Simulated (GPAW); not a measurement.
Computed results, one entry a study.

**1T-PtTe2 monolayer: simulated STM images**

The cell holds 3 atoms: 2 Te and 1 Pt. Its edges and angles: a = 4.014 Å, b = 4.014 Å, c = 18.778 Å, α = 90.0°, β = 90.0°, γ = 120.0°. Vacuum lies along c.

```xyz
3
Lattice="4.0138 0.0000 0.0000 -2.0069 3.4760 0.0000 0.0000 0.0000 18.7782" Properties=species:S:1:pos:R:3
Te    2.0069    1.1587    8.0000
Pt    0.0000    0.0000    9.3891
Te    0.0000    2.3173   10.7782
```

```yaml
method: GPAW, PAW setups; slab in vacuum (and 1 further level or step)
program: GPAW 26.7.0
settings_of_one_run: mode pw, cutoff 400 eV, PBE, k mesh (9, 9), fermi-dirac smearing, smearing width 0.05 eV, nbands 160, dipole on, probe 5.8 Å, height 4 Å, vac 8 Å, STM (-2, -1, 1.5) V
cost: 3 runs, 8 min in all on 1 thread of Arm Neoverse V2, shared host (the runs of this entry)
notes: The images are of Tersoff-Hamann type: an s-wave tip, no tip-sample forces, heights closer than in a microscope. The layer’s cell and atoms come from the relaxation; spin-orbit coupling and temperature are left out.
work_function_upper_and_lower_face_fermi_level_placed_in_the_gap_by_the_smearing: 4.439 and 4.434 eV
ionisation_energy_from_the_upper_face_highest_filled_level_on_the_mesh: 4.77 eV
electron_affinity_from_the_upper_face_lowest_empty_kohn_sham_level_on_the_mesh: 4.04 eV
dipole_along_the_normal: -9.5e-4 e Å, near the numerical noise
corrugation_at_minus_2_v: 0.320 Å
corrugation_at_minus_1_v: 0.240 Å
corrugation_at_1p5_v: 0.263 Å
```

The corrugation at constant current is largest at -2 V, where the tip height varies by 0.32 Å over the cell. Negative sample bias images filled states, positive bias empty ones. The levels nearest the Fermi level on the mesh lie 0.729 eV apart, so the slab is gapped there: the smearing puts the Fermi level inside the gap, and from either face the ionisation energy is the work function plus 0.33 eV. Both are Kohn-Sham levels on the mesh, and semilocal gaps are too small, so the affinity tends to come out too large and the ionisation energy too small.

[Logs are printed without paths, hosts, clocks, repeated set-up lines and the standing remarks that a program may print on its own settings, such as how far it seeks lower states.]

[Hosts, paths, dates, database ids (printed as entryN), source tags and the programs' standing remarks are cut or masked in the printed files.]
